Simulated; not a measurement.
# H-type MoSe2 bilayer (3R stacking) in a perpendicular field, part 2 of 3

What dipole does a perpendicular field induce in the H-type MoSe2 bilayer (3R stacking), and does the gap follow? A positive field points along +c.

Plane-wave DFT, PBE-D4, built-in PAW (the session's first sound run).

So far. Step 2 (Relaxing the slab): The lattice constant a goes from 3.320 to 3.283 Å.

### Step 3. Atoms held, field 0

A sawtooth potential applies the field, turning back in the middle of the vacuum. With the dipole correction the typed value is the field outside the slab. The induced dipole is small, so the SCF threshold is tight.

The cell differs from the one that the last finished run ended in (c 51.362 → 27.733 Å).

input.yaml reads:

```yaml
crystal:
  lattice:
    - [3.2833996034, 0.0, 0.0]
    - [-1.6416998017, 2.8435074673, 0.0]
    - [0.0, 0.0, 27.7334078167]
  atoms:
    - { symbol: Se, position: [0.3333333333, 0.6666666667, 0.3245183592] }
    - { symbol: Mo, position: [0.0, 0.0, 0.3848691667] }
    - { symbol: Se, position: [0.3333333333, 0.6666666667, 0.4451212466] }
    - { symbol: Se, position: [0.6666666667, 0.3333333333, 0.5548633675] }
    - { symbol: Mo, position: [0.3333333333, 0.6666666667, 0.6151753311] }
    - { symbol: Se, position: [0.6666666667, 0.3333333333, 0.6754816408] }
kpoints:
  mp_grid: { grid: [18, 18, 1] }
  band_path:
    path: [[0, 0, 0], [0.5, 0, 0], [0.33333333, 0.33333333, 0], [0, 0, 0]]
    npoints: 16
hamiltonian:
  xc: pbe
  dispersion: d4
scf:
  occupations: { method: fermi_dirac, width: 0.05 }
  convergence: { dr2_threshold: 1.0e-10 }
efield:
  axis: 3
  dipole_correction: true
  ramp_position: 0.97
  ramp_width: 0.06
  amplitude: 0
output:
  dos: { projected: true, e_range: [-6, 5] }
  bader: true
  write_potential: true
  write_density: true
  volumetric_format: npy
  elf: true
```

Run with:

```
dft run input.yaml --threads 4 --pin off --max-ram 6144MiB --backend cpu --events-out ev --progress --plain --runs-dir out
```

Numbers of over 12 decimals in the logs are rounded to 6 here.

What it wrote:

```text
[...]
Crystal: 6 atoms, lattice volume = 258.929 Å³
Basis set: ecut = 420 eV, 5181 PW (Γ)
Bands: 56, of which v1, the nominal top of the filled ones, is band 46 counted from 1 (45 counted from 0)
Symmetry: 6 space group operations
[...]
k-points: 37 of 324 (time reversal used)
[...]
SCF iter   1: F=—  HF=-31794.894064 eV  |F-HF|=—  |Δ(HF+E_count)|=         —  Δρ=3.78e-3  dr2=1.47e-1  ethr=1.77e-3  p=-0.000 e·Å  D=-2.06e-4 V/Å  ΔV_dip=0.01 eV  dr2_dipole=1.78e-4  V_vac-E_F(+/−)=4.26/4.25 eV  ⟨swp⟩=9.8  Hψ=8616  notcnv=0
efield: sawtooth ramp at fractional position 0.9700 (set: `efield.ramp_position`, or a place that a band, a saddle search or an elastic batch's reference lends), width 0.0600; the density the first Hamiltonian is built on has a dipole p = -0.000 e·Å; the dipole correction subtracts the counter field D = -2.06e-4 V/Å, which shifts the + side's vacuum level by +0.01 eV against the − side's; the planar-averaged density in the ramp window peaks in size at 1.7e-5 e/Å³
[...]
SCF iter   2: F=—  HF=-31794.898806 eV  |F-HF|=—  |Δ(HF+E_count)|=   4.74e-3  Δρ=2.75e-3  dr2=1.05e-1  ethr=1.59e-4  p=0.003 e·Å  D=2.06e-3 V/Å  ΔV_dip=-0.06 eV  dr2_dipole=2.33e-5  V_vac-E_F(+/−)=4.57/4.63 eV  ⟨swp⟩=2.8  Hψ=3197  notcnv=0  defer=74
[...]
SCF iter  13: F=-31794.894429 eV  HF=-31794.894429 eV  |F-HF|=5.82e-11  |Δ(HF+E_count)|=    0.00e0  Δρ=7.75e-8  dr2=3.12e-11  ethr=1.00e-12  p=0.003 e·Å  D=2.41e-3 V/Å  ΔV_dip=-0.07 eV  dr2_dipole=4.52e-13  V_vac-E_F(+/−)=4.47/4.53 eV  ⟨swp⟩=10.5  Hψ=7026  notcnv=0
SCF 1 converged in 13 iterations: F = -31794.894429 eV  dr2 = 3.12e-11
[...]
NSCF: frozen V_eff on 49 k-points
efield: sawtooth ramp at fractional position 0.9700 (kept from the solve that this one continues, or follows in the run), width 0.0600; the density the first Hamiltonian is built on has a dipole p = 0.003 e·Å; the dipole correction subtracts the counter field D = 2.41e-3 V/Å, which shifts the + side's vacuum level by -0.07 eV against the − side's; the planar-averaged density in the ramp window peaks in size at 1.4e-5 e/Å³
WARN: The output density's exchange-correlation potential varies sharply where the density is thin. Do not read a vacuum level from v_tot or v_xc, or from such a field of the output density. On a cell that repeats whose density bears no net charge and no dipole along the vacuum's axis use v_es (v_loc + v_h of the components); under efield.dipole_correction with no amplitude use v_es + v_field, which holds any externa [...]
SCF converged after 13 iterations
Free energy (F): -31794.894429 eV
[...]
Internal energy: -31794.894428 eV  (E = F + TS)
E sigma→0 (E₀):  -31794.894429 eV
Entropy (-TS):   -0.000001 eV (-0.000 meV/atom)
Fermi energy:    3.611088 eV
Dipole field:    D = 0.002411 V/Å  (p = 0.003450 e·Å, saw-weighted, corrected)
Work function:   Φ+ = 4.4678 eV   Φ− = 4.5347 eV
Levels:          The Fermi level and band energies are counted from a zero that moves with the ramp; work functions are not
[...]
--- Band table (eV; the first three rows and the last of 37) ---
  k-point 0: bands = [... 42 lower, 1.7391, 1.7391, 2.3116, 3.0811, 5.6678, 5.6678, 5.7702, 5.7702, ... 6 higher]
  k-point 1: bands = [... 42 lower, 1.7232, 1.8915, 2.3165, 3.0361, 5.5492, 5.6295, 5.7134, 5.7403, ... 6 higher]
  k-point 2: bands = [... 42 lower, 1.7102, 2.0175, 2.3072, 2.8723, 5.2711, 5.2974, 5.3555, 5.5147, ... 6 higher]
  k-point 36: bands = [... 42 lower, 0.5773, 0.7166, 2.7886, 2.8617, 4.3421, 4.3986, 5.2950, 5.2982, ... 6 higher]
--- Bader charges: 6 sites ---
  site symbol  charge [e]  shift [e]
     0     Se     -0.4862     0.0005
     1     Mo      0.9701     0.0011
     2     Se     -0.4850     0.0005
     3     Se     -0.4822     0.0005
     4     Mo      0.9692     0.0011
     5     Se     -0.4858     0.0005
  estimated error of the sums over rays = 8.7e-4 e
```

It took 23 s on 4 threads of Intel Xeon Platinum 8559C (Emerald Rapids), shared host; peak memory 1.2 GiB.

In the SCF lines HF is the Harris–Foulkes energy and dr2 the Hartree energy of the density residual, in eV; the loop may stop once dr2 is under the threshold and the program's other checks hold. Hψ counts applications of the Hamiltonian.

Numbers from this step:

| Quantity | Value |
| --- | --- |
| dipole along the normal | 0.003450 e·Å |
| gap along the path | 1.128 eV |
| smallest direct gap along the path | 1.480 eV |
| step between the vacuum levels | -0.06685 eV |
| ionisation energy, upper face | 4.998 eV |
| electron affinity, upper face | 3.870 eV |
| ionisation energy, lower face | 5.065 eV |
| gap, the smaller of path and mesh | 1.128 eV |

Running mean over a fixed 2.7 Å (it still follows the layers) of the planar mean; the ramp of the sawtooth is left out. The electron's electrostatic potential energy less the Fermi level by z:

| z (Å) | electron's electrostatic potential energy less the Fermi level (eV) |
| --- | --- |
| 3.5 | 4.53 |
| 4.0 | 4.53 |
| 4.5 | 4.53 |
| 5.0 | 4.53 |
| 5.5 | 4.52 |
| 6.0 | 4.48 |
| 6.5 | 4.31 |
| 7.0 | 3.50 |
| 7.5 | 1.87 |
| 8.0 | 0.0336 |
| 8.5 | -1.88 |
| 9.0 | -4.55 |
| 9.5 | -8.08 |
| 10.0 | -9.84 |
| 10.5 | -10.1 |
| 11.0 | -10.0 |
| 11.5 | -9.59 |
| 12.0 | -7.10 |
| 12.5 | -3.66 |
| 13.0 | -1.61 |
| 13.5 | -0.774 |
| 14.0 | -0.689 |
| 14.5 | -1.10 |
| 15.0 | -2.56 |
| 15.5 | -5.45 |
| 16.0 | -8.79 |
| 16.5 | -10.0 |
| 17.0 | -10.1 |
| 17.5 | -10.1 |
| 18.0 | -9.29 |
| 18.5 | -6.30 |
| 19.0 | -3.01 |
| 19.5 | -0.917 |
| 20.0 | 0.956 |
| 20.5 | 2.72 |
| 21.0 | 3.99 |
| 21.5 | 4.36 |
| 22.0 | 4.44 |
| 22.5 | 4.46 |
| 23.0 | 4.47 |
| 23.5 | 4.47 |
| 24.0 | 4.47 |
| 24.5 | 4.47 |

The density of states has structure finer than the step of the table below, so its rows give means over 0.25 eV, whole bins alone (the curve runs from -6 to 2.57 eV). Peaks (eV: height): -4.510: 9.43, -2.580: 9.79, -2.390: 9.56, 1.200: 10.7, 1.390: 13.4, 1.440: 15.2, 1.720: 10.9.

The density of states by energy, zero at the Fermi level of the run, which the smearing sets inside the gap; means over each step:

energy (eV), density of states (states/eV a cell) and a bar:
```
    -5.75        7.2 ####################
    -5.50        5.1 ##############
    -5.25        3.0 ########
    -5.00        1.5 ####
    -4.75        5.1 ##############
    -4.50        8.2 #######################
    -4.25        3.1 #########
    -4.00        4.6 #############
    -3.75        6.9 ###################
    -3.50        5.4 ###############
    -3.25        3.3 #########
    -3.00        3.9 ###########
    -2.75        6.9 ###################
    -2.50        7.9 ######################
    -2.25        5.8 ################
    -2.00        5.2 ###############
    -1.75        3.8 ###########
    -1.50        6.9 ###################
    -1.25        5.3 ###############
    -1.00        2.8 ########
    -0.75        0.8 ##
    -0.50        0.2 
    -0.25        0.0 
     0.00        0.0 
     0.25        0.0 
     0.50        0.1 
     0.75        3.0 ########
     1.00        5.4 ###############
     1.25        6.5 ##################
     1.50       10.7 ##############################
     1.75        7.9 ######################
     2.00        6.3 ##################
     2.25        4.5 #############
```

Projected DOS per atom over height of the atomic layer and energy from the Fermi level. Layers: Se Mo Se Se Mo Se from below.

Ten even steps from '0' (0.00 states/eV) to '9' (2.87 states/eV), each cell a mean:
```
121121
252242
292292
291192
040151
000000
000000
000000
010000
141140
262262
222222
433333
343444
121222
232232
333333
222222
334444
100101
322122
334444
```
Columns: height of the atomic layer (Å) from 9 to 18.7 (not evenly spaced); rows upwards: energy from the Fermi level (eV) from -5.96 to 2.59.

Electronic bands along the path, in eV, zero at the Fermi level of the run, which the smearing sets inside the gap:

| point | band 43 | band 44 | band 45 | band 46 | band 47 | band 48 | band 49 | band 50 |
| --- | --- | --- | --- | --- | --- | --- | --- | --- |
| Γ | -1.87 | -1.87 | -1.30 | -0.53 | 2.06 | 2.06 | 2.16 | 2.16 |
| halfway | -2.11 | -1.96 | -1.67 | -1.54 | 0.87 | 1.26 | 1.41 | 1.57 |
| M | -1.58 | -1.50 | -1.47 | -1.33 | 1.14 | 1.21 | 1.50 | 1.64 |
| halfway | -2.82 | -2.66 | -1.08 | -0.99 | 1.07 | 1.13 | 1.76 | 1.91 |
| K | -3.03 | -2.89 | -0.82 | -0.75 | 0.73 | 0.79 | 1.68 | 1.69 |
| halfway | -1.93 | -1.74 | -1.54 | -1.50 | 0.63 | 1.01 | 1.39 | 1.42 |
| Γ | -1.87 | -1.87 | -1.30 | -0.53 | 2.06 | 2.06 | 2.16 | 2.16 |

Electrostatic potential energy in the ca plane at fractional y = 0.667, with atoms of Se and Mo within 0.2 Å of it. With pseudopotentials it is smooth inside the atoms' cores, unlike the true potential.

Ten even steps from '0' (-40 eV) to '9' (8 eV), each cell a mean:
```
99999999999999999999988656789999999976788888
99999999999999999999998655789999999876688999
99999999999999999998888767888889999987788778
99999999999999999875568888875568999998886324
99999999999999999755646888755656899999872000
99999999999999999657755898746765899999860000
99999999999999999756755898746765899999861000
99999999999999999855557888864557999999874101
99999999999999999987778877887778999988887656
```
Columns run along c (16.0 Å, from fractional 0.07 to 0.64 of the cell; values clipped at the 3rd and 97th percentile), rows up along a (3.3 Å). Atoms in or near the plane, at fractional coordinates: Se at (0.32, 0.33), Se at (0.45, 0.33), Mo at (0.62, 0.33).

ELF in the ca plane at fractional y = 0.667, with atoms of Se and Mo within 0.2 Å of it. It is the smooth field of the valence electrons, not physical close to the nuclei.

Ten even steps from '0' (0.00) to '9' (0.89), each cell a mean:
```
00000000000000000123432233124331003787764323
00000000000000000012221233112210004788775333
00000000000000012456653222246654102677763222
00000000000000257888886322578888511345543454
00000000000002479997577423676689830023325777
00000000000012589984257423673269940001237757
00000000000002589995367423674379940012226767
00000000000001368998787422587789720134424676
00000000000000125777775222367776301467652232
```
Columns run along c (16.0 Å, from fractional 0.07 to 0.64 of the cell), rows up along a (3.3 Å). Atoms in or near the plane, at fractional coordinates: Se at (0.32, 0.33), Se at (0.45, 0.33), Mo at (0.62, 0.33).

Valence density in the ca plane at fractional y = 0.667, with atoms of Se and Mo within 0.2 Å of it. It is the smooth field of the valence electrons, not physical close to the nuclei.

Ten steps, logarithmic in the rise over the least value, from '0' (0 e/Å³) to '9' (30 e/Å³), each cell a mean:
```
00000000000000000001111222111100000112211111
00000000000000000000111222111000000112211111
00000000000000000011111121111110000111211111
00000000000000000123322111123321000011112343
00000000000000000246742111236752100000124565
00000000000000001259962111248973100000125666
00000000000000001258862111247963100000124666
00000000000000000124432111124532100001113454
00000000000000000012221111112211000011111222
```
Columns run along c (16.0 Å, from fractional 0.07 to 0.64 of the cell), rows up along a (3.3 Å). Atoms in or near the plane, at fractional coordinates: Se at (0.32, 0.33), Se at (0.45, 0.33), Mo at (0.62, 0.33).

The gap is 1.13 eV, with the valence edge 5.00 eV and the conduction edge 3.87 eV under the upper vacuum level.

### Step 4. Atoms held, field 0.1 V/Å

input.yaml: that of step 3 with these lines changed.

```diff
@@ -28,6 +28,4 @@
   ramp_width: 0.06
-  amplitude: 0
+  amplitude: 0.1
 output:
-  dos: { projected: true, e_range: [-6, 5] }
-  bader: true
   write_potential: true
@@ -35,2 +33 @@
   volumetric_format: npy
-  elf: true
```

What it wrote:

```text
[...]
Crystal: 6 atoms, lattice volume = 258.929 Å³
Basis set: ecut = 420 eV, 5181 PW (Γ)
Bands: 56, of which v1, the nominal top of the filled ones, is band 46 counted from 1 (45 counted from 0)
Symmetry: 6 space group operations
[...]
k-points: 37 of 324 (time reversal used)
[...]
k-point 0: bands = [... 42 lower, 1.7182, 1.7182, 2.3127, 3.0795, 5.6728, 5.6728, 5.7693, 5.7693, ... 6 higher]
  k-point 1: bands = [... 42 lower, 1.7268, 1.8866, 2.3178, 3.0344, 5.5572, 5.6253, 5.7167, 5.7442, ... 6 higher]
  k-point 2: bands = [... 42 lower, 1.7123, 2.0145, 2.3088, 2.8702, 5.2737, 5.3132, 5.3403, 5.5098, ... 6 higher]
  k-point 36: bands = [... 42 lower, 0.6144, 0.6846, 2.8246, 2.8252, 4.3615, 4.3785, 5.2687, 5.3350, ... 6 higher]
[key lines of the parts left out:]
SCF converged after 17 iterations
Free energy (F): -31794.897676 eV
Fermi energy:    3.612239 eV
Dipole field:    D = 0.042973 V/Å  (p = 0.061492 e·Å, saw-weighted, corrected)
```

Run time: 14 s. Hardware: 4 threads; peak memory 1.1 GiB; 56 s of CPU time.

The dipole is 0.0615 e·Å, 0.0580 e·Å from its value without field, and the gap 1.133 eV.

### Step 5. Atoms held, field -0.1 V/Å

input.yaml: that of step 4 with these lines changed.

```diff
@@ -28,3 +28,3 @@
   ramp_width: 0.06
-  amplitude: 0.1
+  amplitude: -0.1
 output:
```

What it wrote:

```text
[...]
Crystal: 6 atoms, lattice volume = 258.929 Å³
Basis set: ecut = 420 eV, 5181 PW (Γ)
Bands: 56, of which v1, the nominal top of the filled ones, is band 46 counted from 1 (45 counted from 0)
Symmetry: 6 space group operations
[...]
k-points: 37 of 324 (time reversal used)
[...]
k-point 0: bands = [... 42 lower, 1.7750, 1.7750, 2.3099, 3.0843, 5.6441, 5.6441, 5.7807, 5.7807, ... 6 higher]
  k-point 1: bands = [... 42 lower, 1.7098, 1.9026, 2.3165, 3.0395, 5.5193, 5.6414, 5.6965, 5.7251, ... 6 higher]
  k-point 2: bands = [... 42 lower, 1.7022, 2.0179, 2.3102, 2.8765, 5.2371, 5.2759, 5.3968, 5.5271, ... 6 higher]
  k-point 36: bands = [... 42 lower, 0.5397, 0.7488, 2.7512, 2.8981, 4.3048, 4.4348, 5.2606, 5.3186, ... 6 higher]
[key lines of the parts left out:]
SCF converged after 16 iterations
Free energy (F): -31794.896987 eV
Fermi energy:    3.607573 eV
Dipole field:    D = -0.038156 V/Å  (p = -0.054599 e·Å, saw-weighted, corrected)
```

Wall time 15 s (4 threads); peak memory 1.1 GiB; 59 s of CPU time.

The dipole is -0.0546 e·Å, -0.0580 e·Å from its value without field, and the gap 1.114 eV.

### Step 6. Single point, field 0.5 V/Å

input.yaml: that of step 5 with these lines changed.

```diff
@@ -28,3 +28,3 @@
   ramp_width: 0.06
-  amplitude: -0.1
+  amplitude: 0.5
 output:
```

What it wrote:

```text
[...]
Crystal: 6 atoms, lattice volume = 258.929 Å³
Basis set: ecut = 420 eV, 5181 PW (Γ)
Bands: 56, of which v1, the nominal top of the filled ones, is band 46 counted from 1 (45 counted from 0)
Symmetry: 6 space group operations
[...]
k-points: 37 of 324 (time reversal used)
[...]
k-point 0: bands = [... 42 lower, 1.8508, 1.8508, 2.3111, 3.0902, 5.5540, 5.5540, 5.7751, 5.7751, ... 6 higher]
  k-point 1: bands = [... 42 lower, 1.7773, 1.9228, 2.3325, 3.0449, 5.4175, 5.5907, 5.6171, 5.7102, ... 6 higher]
  k-point 2: bands = [... 42 lower, 1.6607, 1.9844, 2.3499, 2.8823, 5.1015, 5.2289, 5.4991, 5.5254, ... 6 higher]
  k-point 36: bands = [... 42 lower, 0.5645, 0.7561, 2.6698, 2.9627, 4.2065, 4.5154, 5.1422, 5.4731, ... 6 higher]
[key lines of the parts left out:]
SCF converged after 16 iterations
Free energy (F): -31794.968751 eV
Fermi energy:    3.592375 eV
Dipole field:    D = 0.205471 V/Å  (p = 0.294016 e·Å, saw-weighted, corrected)
```

Wall time 16 s (4 threads); peak memory 1.1 GiB; 62 s of CPU time.

The dipole is 0.294 e·Å, 0.291 e·Å from its value without field, and the gap 1.075 eV.

### Step 7. Single point, field -0.3 V/Å

input.yaml: that of step 6 with these lines changed.

```diff
@@ -28,4 +28,6 @@
   ramp_width: 0.06
-  amplitude: 0.5
+  amplitude: -0.3
 output:
+  dos: { projected: true, e_range: [-6, 5] }
+  bader: true
   write_potential: true
@@ -33 +35,2 @@
   volumetric_format: npy
+  elf: true
```

What it wrote:

```text
[...]
Crystal: 6 atoms, lattice volume = 258.929 Å³
Basis set: ecut = 420 eV, 5181 PW (Γ)
Bands: 56, of which v1, the nominal top of the filled ones, is band 46 counted from 1 (45 counted from 0)
Symmetry: 6 space group operations
[...]
k-points: 37 of 324 (time reversal used)
[...]
k-point 36: bands = [... 42 lower, 0.4632, 0.8135, 2.6743, 2.9682, 4.2282, 4.5045, 5.1834, 5.3554, ... 6 higher]
--- Bader charges: 6 sites ---
  site symbol  charge [e]  shift [e]
     0     Se     -0.4711     0.0005
     1     Mo      0.9703     0.0011
     2     Se     -0.4926     0.0005
     3     Se     -0.4747     0.0005
     4     Mo      0.9689     0.0011
     5     Se     -0.5008     0.0005
  estimated error of the sums over rays = 8.9e-4 e
[key lines of the parts left out:]
SCF converged after 18 iterations
Free energy (F): -31794.919519 eV
Fermi energy:    3.595197 eV
Dipole field:    D = -0.119328 V/Å  (p = -0.170751 e·Å, saw-weighted, corrected)
```

Elapsed: 26 s, on 4 threads; peak memory 1.2 GiB; 1.7 min of CPU time.

The dipole is -0.171 e·Å, -0.174 e·Å from its value without field, and the gap 1.066 eV.

### Step 8. Response, atoms held

This step: plane-wave DFT, PBE-D4, built-in PAW; response to a field along the normal, atoms held.

The dipoles give the slope, and the difference of two potentials shows where the field is screened.

Numbers from this step:

| Item | Value |
| --- | --- |
| equivalent conductor thickness p/(ε₀AE) | 11.25 Å |
| distance between the outer atoms | 9.733 Å |

The dipole of the cell by applied field:

| applied field (V/Å) | dipole of the cell (e·Å) |
| --- | --- |
| -0.300 | -0.171 |
| -0.100 | -0.0546 |
| 0.000 | 0.00345 |
| 0.100 | 0.0615 |
| 0.500 | 0.294 |

Local field over the applied field, running mean. From the potentials at -0.1 and 0.1 V/Å; running mean over 2.5 Å. The local field over applied field by z:

| z (Å) | local field over applied field |
| --- | --- |
| 4.5 | 0.998 |
| 5.0 | 0.995 |
| 5.5 | 0.985 |
| 6.0 | 0.959 |
| 6.5 | 0.900 |
| 7.0 | 0.783 |
| 7.5 | 0.622 |
| 8.0 | 0.447 |
| 8.5 | 0.275 |
| 9.0 | 0.142 |
| 9.5 | 0.0700 |
| 10.0 | 0.0429 |
| 10.5 | 0.0310 |
| 11.0 | 0.0331 |
| 11.5 | 0.0444 |
| 12.0 | 0.0683 |
| 12.5 | 0.122 |
| 13.0 | 0.188 |
| 13.5 | 0.229 |
| 14.0 | 0.235 |
| 14.5 | 0.210 |
| 15.0 | 0.151 |
| 15.5 | 0.0879 |
| 16.0 | 0.0513 |
| 16.5 | 0.0373 |
| 17.0 | 0.0300 |
| 17.5 | 0.0359 |
| 18.0 | 0.0542 |
| 18.5 | 0.100 |
| 19.0 | 0.206 |
| 19.5 | 0.365 |
| 20.0 | 0.541 |
| 20.5 | 0.711 |
| 21.0 | 0.852 |
| 21.5 | 0.937 |
| 22.0 | 0.976 |
| 22.5 | 0.991 |
| 23.0 | 0.997 |
| 23.5 | 0.999 |

Electrons, planar mean, per unit field. The induced electron density by z:

| z (Å) | induced electron density (e/Å³ per V/Å) |
| --- | --- |
| 4.5 | 7.6e-6 |
| 5.0 | 2.3e-5 |
| 5.5 | 6.8e-5 |
| 6.0 | 1.9e-4 |
| 6.5 | 5.1e-4 |
| 7.0 | 0.00127 |
| 7.5 | 0.00267 |
| 8.0 | 0.00349 |
| 8.5 | 0.00155 |
| 9.0 | 8.1e-4 |
| 9.5 | 4.5e-4 |
| 10.0 | -5.7e-4 |
| 10.5 | -4.8e-5 |
| 11.0 | 2.5e-4 |
| 11.5 | 2.9e-4 |
| 12.0 | -5.0e-4 |
| 12.5 | -7.5e-4 |
| 13.0 | -0.00141 |
| 13.5 | -0.00135 |
| 14.0 | 5.7e-4 |
| 14.5 | 0.00175 |
| 15.0 | 8.9e-4 |
| 15.5 | 5.4e-4 |
| 16.0 | 1.4e-4 |
| 16.5 | -3.4e-4 |
| 17.0 | -1.9e-4 |
| 17.5 | 3.8e-4 |
| 18.0 | 1.4e-4 |
| 18.5 | -7.1e-4 |
| 19.0 | -9.8e-4 |
| 19.5 | -0.00282 |
| 20.0 | -0.00331 |
| 20.5 | -0.00185 |
| 21.0 | -7.9e-4 |
| 21.5 | -3.1e-4 |
| 22.0 | -1.1e-4 |
| 22.5 | -3.9e-5 |
| 23.0 | -1.3e-5 |
| 23.5 | -4.2e-6 |

The smaller of the gaps on the path and on the k-mesh, counted as 0 under 0.03 eV. Gap against applied field:

| applied field (V/Å) | gap (eV) |
| --- | --- |
| -0.300 | 1.07 |
| -0.100 | 1.11 |
| 0.000 | 1.13 |
| 0.100 | 1.13 |
| 0.500 | 1.07 |

By hand: between -0.1 and 0.1 V/Å the dipole changes by 0.1161 e·Å, a slope of 0.5805 e·Å²/V. A perfect conductor of thickness t has p = ε₀AEt, so t = 180.95 × 0.5805 / 9.336 = 11.25 Å (e/ε₀ = 180.95 V·Å, A in Å²).

The induced dipole is that of a conductor 11.25 Å thick.

(Part 2 of 3 ends here.)

[Logs are printed without paths, hosts, clocks, repeated set-up lines and the standing remarks that a program may print on its own settings, such as how far it seeks lower states.]

[Hosts, paths, dates, database ids (printed as entryN), source tags and the programs' standing remarks are cut or masked in the printed files.]

[Maps of the electrostatic potential energy from the program leave out the sawtooth potential of an applied field or a dipole correction, so their vacuum need not be flat; planar profiles and work functions include it.]
